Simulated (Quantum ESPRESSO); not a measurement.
# The (110) face of zinc-blende GaP (18-atom slab): surface electronic structure, part 3 of 4

Aim: the bands that angle-resolved photoemission would see on the (110) face of zinc-blende GaP (18-atom slab), and the vacuum level.

Quantum ESPRESSO 7.5; DFT, PBEsol, plane waves, ultrasoft GBRV pseudopotentials, scalar-relativistic.

So far, gap on the k-mesh (eV): step 3 (self-consistent run) 0.991.

## 5. Projected DOS and spectra

projwfc.x splits the states by atom and shell, which the spectra need, since each shell has its own cross section.

Contents of projwfc.in:

```
&projwfc
  prefix = 'pes'
  outdir = './tmp'
  filpdos = 'pes'
  ngauss = 0
  degauss = 0.00882
  DeltaE = 0.05
  Emin = -27.29
  Emax = 14.71
/
```

Command:

```console
> OMP_NUM_THREADS=1 mpirun -n 4 projwfc.x -in projwfc.in > projwfc.out
```

What it wrote:

```text
[banner, memory and clock lines left out]
Program PROJWFC v.7.5 starts

          URL

     ./tmp/pes.save/

     IMPORTANT: XC functional enforced from input :
     Exchange-correlation= PBESOL
                           (   1   4  10   8   0   0   0)
     Any further DFT definition will be discarded
     Please, verify this is what you really want

     Check: negative core charge=   -0.000001

     negative rho (up, down):  7.157E-04 0.000E+00

     Gaussian broadening (read from input): ngauss,degauss=   0    0.008820

     Calling projwave ....
     one sub-group per band group will be used

     linear algebra parallelized on   4 procs

  Problem Sizes
  natomwfc =          144
  nx       =           72
  nbnd     =          129
  nkstot   =           20
  npwx     =         4561
  nkb      =          324

     Atomic states used for projection
     (read from pseudopotential files):

     state #   1: atom   1 (P  ), wfc  1 (l=0 m= 1)
     state #   2: atom   1 (P  ), wfc  2 (l=1 m= 1)
     state #   3: atom   1 (P  ), wfc  2 (l=1 m= 2)
     state #   4: atom   1 (P  ), wfc  2 (l=1 m= 3)
     state #   5: atom   2 (Ga ), wfc  1 (l=1 m= 1)
     state #   6: atom   2 (Ga ), wfc  1 (l=1 m= 2)
     state #   7: atom   2 (Ga ), wfc  1 (l=1 m= 3)
     state #   8: atom   2 (Ga ), wfc  2 (l=2 m= 1)
     state #   9: atom   2 (Ga ), wfc  2 (l=2 m= 2)
     state #  10: atom   2 (Ga ), wfc  2 (l=2 m= 3)
     state #  11: atom   2 (Ga ), wfc  2 (l=2 m= 4)
     state #  12: atom   2 (Ga ), wfc  2 (l=2 m= 5)
     state #  13: atom   2 (Ga ), wfc  3 (l=0 m= 1)
     state #  14: atom   2 (Ga ), wfc  4 (l=1 m= 1)
     state #  15: atom   2 (Ga ), wfc  4 (l=1 m= 2)
     state #  16: atom   2 (Ga ), wfc  4 (l=1 m= 3)
     state #  17: atom   3 (Ga ), wfc  1 (l=1 m= 1)
     state #  18: atom   3 (Ga ), wfc  1 (l=1 m= 2)
     state #  19: atom   3 (Ga ), wfc  1 (l=1 m= 3)
     state #  20: atom   3 (Ga ), wfc  2 (l=2 m= 1)
[...]
state #  29: atom   4 (P  ), wfc  1 (l=0 m= 1)
     state #  30: atom   4 (P  ), wfc  2 (l=1 m= 1)
     state #  31: atom   4 (P  ), wfc  2 (l=1 m= 2)
     state #  32: atom   4 (P  ), wfc  2 (l=1 m= 3)
[...]
state #  45: atom   6 (P  ), wfc  1 (l=0 m= 1)
     state #  46: atom   6 (P  ), wfc  2 (l=1 m= 1)
     state #  47: atom   6 (P  ), wfc  2 (l=1 m= 2)
     state #  48: atom   6 (P  ), wfc  2 (l=1 m= 3)
[...]
state #  61: atom   8 (P  ), wfc  1 (l=0 m= 1)
     state #  62: atom   8 (P  ), wfc  2 (l=1 m= 1)
     state #  63: atom   8 (P  ), wfc  2 (l=1 m= 2)
     state #  64: atom   8 (P  ), wfc  2 (l=1 m= 3)
[...]
state # 125: atom  16 (P  ), wfc  1 (l=0 m= 1)
     state # 126: atom  16 (P  ), wfc  2 (l=1 m= 1)
     state # 127: atom  16 (P  ), wfc  2 (l=1 m= 2)
     state # 128: atom  16 (P  ), wfc  2 (l=1 m= 3)
[...]
state # 133: atom  17 (Ga ), wfc  2 (l=2 m= 2)
     state # 134: atom  17 (Ga ), wfc  2 (l=2 m= 3)
     state # 135: atom  17 (Ga ), wfc  2 (l=2 m= 4)
     state # 136: atom  17 (Ga ), wfc  2 (l=2 m= 5)
     state # 137: atom  17 (Ga ), wfc  3 (l=0 m= 1)
     state # 138: atom  17 (Ga ), wfc  4 (l=1 m= 1)
     state # 139: atom  17 (Ga ), wfc  4 (l=1 m= 2)
     state # 140: atom  17 (Ga ), wfc  4 (l=1 m= 3)
     state # 141: atom  18 (P  ), wfc  1 (l=0 m= 1)
     state # 142: atom  18 (P  ), wfc  2 (l=1 m= 1)
     state # 143: atom  18 (P  ), wfc  2 (l=1 m= 2)
     state # 144: atom  18 (P  ), wfc  2 (l=1 m= 3)

 k =   0.0000000000  0.0000000000  0.0000000000
==== e(   1) =   -91.84149 eV ====
     psi = 0.337*[#   5]+0.337*[# 129]+0.163*[#   7]+0.163*[# 131]
    |psi|^2 = 1.000
==== e(   2) =   -91.84147 eV ====
     psi = 0.337*[#   5]+0.337*[# 129]+0.163*[#   7]+0.163*[# 131]
    |psi|^2 = 1.000
==== e(   3) =   -91.69397 eV ====
     psi = 0.337*[#   7]+0.337*[# 131]+0.163*[#   5]+0.163*[# 129]
    |psi|^2 = 1.000
==== e(   4) =   -91.69397 eV ====
     psi = 0.336*[#   7]+0.336*[# 131]+0.163*[#   5]+0.163*[# 129]
    |psi|^2 = 1.000
==== e(   5) =   -91.66884 eV ====
     psi = 0.500*[#   6]+0.500*[# 130]
    |psi|^2 = 1.000
==== e(   6) =   -91.66881 eV ====
     psi = 0.500*[#   6]+0.500*[# 130]
    |psi|^2 = 1.000
==== e(   7) =   -91.62878 eV ====
     psi = 0.998*[#  65]
    |psi|^2 = 1.000
==== e(   8) =   -91.62836 eV ====
     psi = 0.999*[#  67]
    |psi|^2 = 1.000
==== e(   9) =   -91.62753 eV ====
     psi = 0.999*[#  66]
    |psi|^2 = 1.000
==== e(  10) =   -91.62491 eV ====
     psi = 0.491*[#  33]+0.491*[#  97]+0.007*[#  35]+0.007*[#  99]+0.002*[#  65]

    |psi|^2 = 1.000
==== e(  11) =   -91.62473 eV ====
     psi = 0.492*[#  33]+0.492*[#  97]+0.008*[#  35]+0.008*[#  99]
    |psi|^2 = 1.000
==== e(  12) =   -91.61752 eV ====
     psi = 0.466*[#  35]+0.466*[#  99]+0.014*[#  51]+0.014*[#  83]+0.013*[#  49]
          +0.013*[#  81]+0.008*[#  33]+0.008*[#  97]
    |psi|^2 = 1.000
==== e(  13) =   -91.61746 eV ====
     psi = 0.407*[#  35]+0.407*[#  99]+0.061*[#  49]+0.061*[#  81]+0.025*[#  51]
          +0.025*[#  83]+0.007*[#  33]+0.007*[#  97]
    |psi|^2 = 1.000
==== e(  14) =   -91.61728 eV ====
     psi = 0.371*[#  49]+0.371*[#  81]+0.082*[#  35]+0.082*[#  99]+0.046*[#  51]
          +0.046*[#  83]
    |psi|^2 = 1.000
==== e(  15) =   -91.61709 eV ====
     psi = 0.396*[#  49]+0.396*[#  81]+0.081*[#  51]+0.081*[#  83]+0.023*[#  35]
          +0.023*[#  99]
    |psi|^2 = 1.000
==== e(  16) =   -91.61588 eV ====
     psi = 0.428*[#  51]+0.428*[#  83]+0.068*[#  49]+0.068*[#  81]+0.004*[#  35]
          +0.004*[#  99]
    |psi|^2 = 1.000
[...]
psi = 0.405*[#  51]+0.405*[#  83]+0.091*[#  49]+0.091*[#  81]+0.003*[#  35]
          +0.003*[#  99]
[...]
psi = 0.494*[#  50]+0.494*[#  82]+0.005*[#  34]+0.005*[#  98]
[...]
psi = 0.487*[#  50]+0.487*[#  82]+0.013*[#  34]+0.013*[#  98]
[...]
psi = 0.494*[#  34]+0.494*[#  98]+0.005*[#  50]+0.005*[#  82]
[...]
psi = 0.487*[#  34]+0.487*[#  98]+0.013*[#  50]+0.013*[#  82]
[...]
psi = 0.500*[#  18]+0.500*[# 114]
[...]
psi = 0.500*[#  18]+0.500*[# 114]
[...]
psi = 0.462*[#  19]+0.462*[# 115]+0.037*[#  17]+0.037*[# 113]
[...]
psi = 0.462*[#  19]+0.462*[# 115]+0.038*[#  17]+0.038*[# 113]
[...]
psi = 0.462*[#  17]+0.462*[# 113]+0.038*[#  19]+0.038*[# 115]
[...]
psi = 0.462*[#  17]+0.462*[# 113]+0.037*[#  19]+0.037*[# 115]
[...]
psi = 0.373*[#  10]+0.373*[# 134]+0.083*[#   8]+0.083*[# 132]+0.017*[#  11]
[...]
+0.003*[# 119]+0.001*[#  38]+0.001*[# 102]
[...]
+0.002*[#  56]+0.002*[#  88]+0.001*[#   9]+0.001*[# 133]
[...]
+0.002*[#  70]+0.002*[# 118]
[...]
+0.002*[#  88]+0.001*[#  12]+0.001*[# 136]
[...]
+0.002*[# 117]
[...]
+0.002*[#  53]+0.002*[#  85]+0.001*[#   9]+0.001*[# 133]
[...]
+0.003*[# 134]+0.001*[#  23]+0.001*[# 119]
[...]
+0.001*[# 135]
[...]
+0.001*[# 135]
[...]
+0.002*[# 101]
[...]
+0.002*[# 101]
[...]
+0.001*[#  46]+0.001*[# 110]
[...]
+0.002*[#  70]+0.001*[#  54]+0.001*[#  86]
[...]
+0.002*[#  86]
[...]
+0.001*[# 106]+0.001*[# 112]+0.001*[#   4]+0.001*[# 144]
[...]
+0.001*[# 135]+0.001*[# 144]+0.001*[#  20]
[...]
+0.001*[#  70]+0.001*[#  84]
[...]
+0.002*[#  30]+0.002*[# 126]+0.001*[#  62]+0.001*[#  94]
[...]
+0.001*[#  48]+0.001*[# 112]+0.001*[#  45]+0.001*[# 109]
[...]
+0.001*[#  46]+0.001*[# 110]
[...]
+0.002*[#  96]+0.002*[#  42]+0.002*[# 106]+0.001*[#  70]
[...]
+0.002*[#  93]+0.002*[# 122]+0.001*[#  44]+0.001*[#  45]
[...]
+0.001*[# 121]+0.001*[#  74]
[...]
+0.001*[# 128]+0.001*[#  38]
[...]
+0.002*[#  32]+0.002*[# 128]+0.002*[#  14]+0.002*[# 138]
[...]
+0.002*[# 121]+0.001*[#  76]+0.001*[#  60]+0.001*[#  92]
[...]
+0.001*[#  93]+0.001*[# 110]
[...]
+0.003*[# 141]+0.001*[#  60]+0.001*[#  92]+0.001*[#  76]
[...]
+0.002*[#  42]+0.002*[# 106]+0.001*[#  61]+0.001*[#  93]
[...]
+0.002*[#  30]+0.002*[# 126]+0.001*[#  62]+0.001*[#  94]
[...]
+0.001*[#  62]+0.001*[#  94]
[...]
+0.002*[#  32]+0.002*[# 128]+0.001*[#  41]+0.001*[# 105]
[...]
k =   0.0000000000  0.1178510938  0.0000000000
[...]
psi = 0.337*[#   5]+0.337*[# 129]+0.163*[#   7]+0.163*[# 131]
[...]
psi = 0.336*[#   5]+0.336*[# 129]+0.163*[#   7]+0.163*[# 131]
[...]
psi = 0.336*[#   7]+0.336*[# 131]+0.163*[#   5]+0.163*[# 129]
[...]
psi = 0.500*[#   6]+0.500*[# 130]
[...]
psi = 0.500*[#   6]+0.500*[# 130]
[...]
psi = 0.998*[#  65]
[...]
psi = 1.000*[#  67]
[...]
psi = 0.999*[#  66]
[...]
psi = 0.492*[#  50]+0.492*[#  82]+0.007*[#  34]+0.007*[#  98]
[...]
psi = 0.496*[#  50]+0.496*[#  82]+0.004*[#  34]+0.004*[#  98]
[...]
psi = 0.492*[#  34]+0.492*[#  98]+0.007*[#  50]+0.007*[#  82]
[...]
psi = 0.496*[#  34]+0.496*[#  98]+0.004*[#  50]+0.004*[#  82]
[...]
psi = 0.500*[#  18]+0.500*[# 114]
[...]
psi = 0.500*[#  18]+0.500*[# 114]
[...]
psi = 0.463*[#  19]+0.463*[# 115]+0.037*[#  17]+0.037*[# 113]
[...]
psi = 0.462*[#  19]+0.462*[# 115]+0.038*[#  17]+0.038*[# 113]
[...]
psi = 0.462*[#  17]+0.462*[# 113]+0.038*[#  19]+0.038*[# 115]
[...]
psi = 0.462*[#  17]+0.462*[# 113]+0.037*[#  19]+0.037*[# 115]
[...]
+0.001*[#  70]
[...]
+0.020*[# 110]+0.015*[#   4]+0.015*[#  13]+0.015*[# 137]+0.0
[... cut ...]
  23]+0.002*[# 119]

[...]
+0.001*[# 139]
[...]
+0.002*[# 132]
[...]
+0.002*[# 120]+0.002*[#  64]+0.002*[#  96]
[...]
+0.008*[# 134]+0.002*[#  24]+0.002*[# 120]
[...]
+0.007*[#  87]+0.004*[#  78]+0.002*[#  22]+0.002*[# 118]
[...]
+0.001*[#   8]+0.001*[# 132]+0.001*[#  53]+0.001*[#  85]
[...]
+0.007*[#  87]+0.002*[#  22]+0.002*[# 118]
[...]
+0.002*[#  85]
[...]
+0.002*[#  23]+0.002*[# 119]
[...]
+0.002*[# 125]+0.001*[#  32]+0.001*[# 128]
[...]
+0.002*[#   8]+0.002*[# 132]+0.001*[#  29]+0.001*[# 125]
[...]
+0.006*[#  11]+0.006*[# 135]+0.006*[#  56]+0.006*[#  88]
[...]
+0.004*[#  52]+0.004*[#  84]+0.002*[#   9]+0.002*[# 133]
[...]
+0.003*[#  52]+0.003*[#  84]
[...]
+0.001*[# 117]
[...]
+0.002*[#  56]+0.002*[#  88]+0.002*[# 117]
[...]
+0.002*[# 133]
[...]
+0.001*[#  86]+0.001*[#  52]+0.001*[#  84]
[...]
+0.002*[#  86]+0.001*[#  52]+0.001*[#  69]+0.001*[#  84]
[...]
+0.001*[#  24]+0.001*[#  53]+0.001*[#  85]+0.001*[# 120]
[...]
+0.002*[#  53]+0.002*[#  85]+0.001*[#  24]+0.001*[# 120]
[...]
+0.001*[#   9]+0.001*[# 133]
[...]
+0.001*[#   9]+0.001*[# 133]
[...]
+0.001*[# 134]
[...]
+0.001*[#  87]+0.001*[#  46]+0.001*[# 110]
    |psi|^2 = 0.999
==== e(  75) =    -7.97257 eV ====
     psi = 0.202*[#  29]+0.202*[# 125]+0.088*[#  61]+0.088*[#  93]+0.051*[#  41]
[...]
+0.002*[# 100]+0.001*[#  42]+0.001*[# 106]
    |psi|^2 = 0.999
==== e(  76) =    -7.82554 eV ====
     psi = 0.263*[#  45]+0.263*[# 109]+0.056*[#  43]+0.056*[# 107]+0.043*[#  25]
[...]
+0.001*[# 112]+0.001*[# 136]
    |psi|^2 = 0.999
==== e(  77) =    -7.66391 eV ====
     psi = 0.227*[#  29]+0.227*[# 125]+0.076*[#  61]+0.076*[#  93]+0.046*[#  27]
[...]
+0.001*[#  44]
    |psi|^2 = 0.999
==== e(  78) =    -7.49367 eV ====
     psi = 0.275*[#  77]+0.110*[#  45]+0.110*[# 109]+0.058*[#  75]+0.058*[#   1]
[...]
|psi|^2 = 0.999
==== e(  79) =    -7.36930 eV ====
     psi = 0.224*[#  61]+0.224*[#  93]+0.099*[#  29]+0.099*[# 125]+0.048*[#  74]
[...]
+0.001*[#  10]+0.001*[# 134]
    |psi|^2 = 0.999
==== e(  80) =    -6.96827 eV ====
     psi = 0.283*[#   1]+0.283*[# 141]+0.078*[#  15]+0.078*[# 139]+0.040*[#  45]
[...]
+0.003*[# 124]+0.002*[#  78]+0.002*[#  58]+0.002*[#  90]+0.001*[#   9]
          +0.001*[#  60]+0.001*[#  92]+0.001*[#  63]+0.001*[#  95]+0.001*[# 133]
          +0.001*[#  40]+0.001*[# 104]
    |psi|^2 = 0.998
==== e(  81) =    -6.91328 eV ====
     psi = 0.250*[#   1]+0.250*[# 141]+0.068*[#  15]+0.068*[# 139]+0.066*[#  45]
          +0.066*[# 109]+0.036*[#  77]+0.035*[#  26]+0.035*[# 122]+0.015*[#  43]
          +0.015*[# 107]+0.011*[#  58]+0.011*[#  90]+0.010*[#  25]+0.010*[# 121]
          +0.008*[#  75]+0.006*[#  12]+0.006*[# 136]+0.004*[#  22]+0.004*[# 118]
          +0.003*[#   2]+0.003*[# 142]+0.002*[#  31]+0.002*[#  40]+0.002*[# 104]
          +0.002*[# 127]+0.001*[#  28]+0.001*[#  54]+0.001*[#  86]+0.001*[# 124]
          +0.001*[#   9]+0.001*[# 133]
    |psi|^2 = 0.999
==== e(  82) =    -4.32060 eV ====
     psi = 0.141*[#  41]+0.141*[# 105]+0.096*[#  47]+0.096*[# 111]+0.075*[#  73]
          +0.045*[#  62]+0.045*[#  94]+0.039*[#  79]+0.036*[#  32]+0.036*[# 128]
          +0.034*[#
```

Elapsed: 6 s, on 4 MPI ranks of AMD EPYC 9R14 (Zen 4), shared host; 24 s of CPU time.

Numbers from this step:

- zero of energy: valence-band maximum
- gap from the DOS mesh: 0.991 eV
- share of occupied states in no projected shell: 0.002 of the occupied states in the window

The DOS has structure finer than the step of the table below, so its rows give means over 1 eV, whole bins alone (the curve runs from -16.5 to 4.35 eV). Peaks (eV: height): total -14.4: 274; P 3p -2.5: 8.71, -2.0: 9.13, -1.1: 7.98, -0.7: 8.25; Ga 4p -2.9: 3.73, -2.5: 4.97, -2.0: 4.72, 2.0: 3.78; P 3s -14.5: 1.76, -9.7: 6.62, -6.2: 0.828, 2.8: 1.29; Ga 4s -10.3: 1.56, -6.3: 5.97, 2.8: 3.68.

DOS against E, zero at the valence-band maximum; means over each step; values in states/eV/cell:

```csv
E (eV),total,P 3p,Ga 4p,P 3s,Ga 4s,Ga 3d
-16,0,0,0,0,0,0
-15,35.1,0.0947,0.0662,0.355,0.0211,34.6
-14,54.9,0.145,0.0304,0.129,0.00868,54.5
-13,0.0125,1.7e-4,3.3e-4,0.00720,0.00470,0
-12,1.83,0.0884,0.177,0.976,0.556,0.0312
-11,4.80,0.301,0.793,2.53,1.03,0.133
-10,9.13,0.342,1.99,5.38,1.09,0.302
-9,2.23,0.0438,0.578,1.43,0.0994,0.0671
-8,0,0,0,0,0,0
-7,1.48,0.694,0.105,0.0432,0.623,0.00368
-6,9.47,4.26,1.01,0.636,3.48,0.0352
-5,3.45,1.51,0.465,0.444,0.988,0.0215
-4,5.09,2.68,1.46,0.360,0.537,0.0246
-3,10.5,6.04,3.52,0.338,0.504,0.0409
-2,12.6,7.96,4.02,0.222,0.318,0.0545
-1,9.82,7.10,2.26,0.231,0.119,0.0512
0,1.57,1.30,0.217,0.0240,0.00867,0.0113
1,0.767,0.0884,0.499,0.0718,0.0592,0.00163
2,6.92,1.48,2.79,0.599,1.41,0.0138
3,12.0,3.67,2.95,1.00,2.90,0.0215
```

Sums over each group's atoms; a table of it gives point samples, which can step over narrow peaks. DOS of the group against E, zero at the valence-band maximum; 7 of 25 lines; values in states/eV:

| E (eV) | other layers: P 3p | other layers: Ga 4p | other layers: P 3s | other layers: Ga 4s | layer 3: P 3p | middle: P 3p | layer 2: P 3p |
| --- | --- | --- | --- | --- | --- | --- | --- |
| -16 | 0 | 0 | 0 | 0 | 0 | 0 | 0 |
| -15 | 7.2e-4 | 0.00103 | 0.00690 | 5.2e-4 | 1.9e-5 | 1.9e-5 | 3.5e-4 |
| -14 | 0.00206 | 2.8e-4 | 4.9e-4 | 6.0e-5 | 5.6e-4 | 1.1e-4 | 8.2e-4 |
| -13 | 0 | 0 | 0 | 0 | 0 | 0 | 0 |
| -12 | 0.0492 | 0.0972 | 0.613 | 0.353 | 0.00938 | 0.0157 | 0.00703 |
| -11 | 0.173 | 0.428 | 1.47 | 0.614 | 0.0449 | 0.0401 | 0.0355 |
| -10 | 0.201 | 1.16 | 3.15 | 0.639 | 0.0317 | 0.0414 | 0.0487 |
| -9 | 0.00843 | 0.130 | 0.309 | 0.0179 | 0.00159 | 7.1e-4 | 0.00231 |
| -8 | 0 | 0 | 0 | 0 | 0 | 0 | 0 |
| -7 | 0.0254 | 0.00483 | 8.3e-4 | 0.0209 | 0.00684 | 0.00721 | 0.00361 |
| -6 | 1.90 | 0.441 | 0.295 | 1.61 | 0.407 | 0.289 | 0.546 |
| -5 | 0.879 | 0.259 | 0.270 | 0.570 | 0.117 | 0.167 | 0.271 |
| -4 | 1.09 | 0.630 | 0.168 | 0.237 | 0.275 | 0.265 | 0.195 |
| -3 | 3.17 | 1.89 | 0.168 | 0.274 | 0.666 | 0.715 | 0.733 |
| -2 | 4.76 | 2.42 | 0.147 | 0.213 | 0.928 | 1.03 | 0.922 |
| -1 | 3.90 | 1.29 | 0.131 | 0.0758 | 0.726 | 0.615 | 0.659 |
| 0 | 0.301 | 0.0441 | 0.00333 | 0.00172 | 0.0671 | 0.0535 | 0.0664 |
| 1 | 0.0192 | 0.131 | 0.0226 | 0.00326 | 0.00171 | 7.3e-4 | 0.00307 |
| 2 | 0.912 | 1.74 | 0.326 | 0.790 | 0.129 | 0.112 | 0.229 |
| 3 | 2.10 | 1.76 | 0.568 | 1.70 | 0.394 | 0.448 | 0.379 |
| 4 | 1.22 | 2.56 | 0.513 | 0.693 | 0.207 | 0.187 | 0.233 |

Simulated valence spectra by photon energy, shown to 13 eV, since a deeper line would dwarf them at some energies; the 100 % can be that line's tail at the edge; this run's widths, added to any smearing of the DOS itself: Gaussian 0.35 eV, Lorentzian 0.05 eV. The intensity by binding energy, zero at the valence-band maximum; values in % of the maximum within 13 eV:

```csv
binding energy (eV),21.2 eV,150 eV,1486.7 eV,9251.7 eV
-1.0,0.403,0.540,0.243,0.100
-0.5,0.793,0.918,0.393,0.154
0.0,8.66,8.26,3.21,0.935
0.5,61.2,63.2,20.6,6.48
1.0,92.6,89.9,33.4,12.2
1.5,93.8,79.0,36.4,14.6
2.0,94.2,72.2,41.5,20.0
2.5,72.4,49.3,36.4,19.1
3.0,61.4,43.0,33.7,21.1
3.5,50.2,36.2,32.1,22.2
4.0,22.5,20.7,19.3,16.6
4.5,14.6,18.0,17.9,19.6
5.0,18.1,23.4,23.7,27.5
5.5,24.8,30.8,34.4,42.7
6.0,35.6,44.0,52.1,70.6
6.5,27.5,27.7,48.7,76.9
7.0,1.71,2.43,3.18,4.58
7.5,0.377,1.32,0.959,0.814
8.0,0.296,1.47,0.977,0.669
8.5,0.408,2.10,1.49,0.992
9.0,6.96,24.0,19.8,13.9
9.5,24.4,73.6,80.6,66.1
10.0,24.3,69.8,97.3,92.1
10.5,16.1,44.0,72.2,75.2
11.0,9.12,29.9,47.6,51.3
11.5,-,20.8,32.8,36.7
12.0,-,14.1,20.6,23.6
12.5,-,11.6,7.75,5.53
```

Maxima picked by a test of local sharpness, so broad peaks and shoulders can be missing; peaks within 0.45 eV of a curve's cut are left out. Valence peaks, by row:

```csv
photon energy (eV),binding energy (eV),height (% of the maximum within 13 eV),main shell,its share (%)
21.2,9.774,25.68,Ga 4p,53.64
21.2,6.224,41.38,P 3p,79.74
21.2,4.924,18.55,P 3p,74.64
21.2,1.724,100,P 3p,72.57
21.2,0.8241,97.25,P 3p,83.77
150,14.52,8844,Ga 3d,99.89
150,9.824,72.37,P 3s,65.54
150,9.374,75.86,P 3s,73.62
150,6.174,47.04,P 3p,57.65
150,4.924,24.07,P 3p,54.34
150,1.674,81.94,P 3p,88.08
150,0.8241,100,P 3p,88.02
1487,14.47,3398,Ga 3d,99.64
1487,9.874,100,P 3s,74.17
1487,6.274,67.02,Ga 4s,63.41
1487,4.974,23.94,Ga 4s,46.78
1487,3.224,34.31,P 3p,34.83
1487,2.574,36.94,P 3p,42.18
1487,1.924,42.24,P 3p,46.75
1487,0.8741,33.62,P 3p,56.84
9252,14.47,248.6,Ga 3d,95.47
9252,9.924,93.14,P 3s,72.74
9252,6.324,100,Ga 4s,88.87
9252,3.324,23.55,Ga 4s,49.58
9252,1.974,20.19,Ga 4s,35.19
```

(Part 3 of 4 ends here.)

[Logs are printed without paths, hosts, clocks, repeated set-up lines and the standing remarks that a program may print on its own settings, such as how far it seeks lower states.]

[Hosts, paths, dates, database ids (printed as entryN), source tags and the programs' standing remarks are cut or masked in the printed files.]

[Maps of the electrostatic potential energy from the unnamed code leave out the sawtooth potential of an applied field or a dipole correction, so their vacuum need not be flat; work functions include it.]
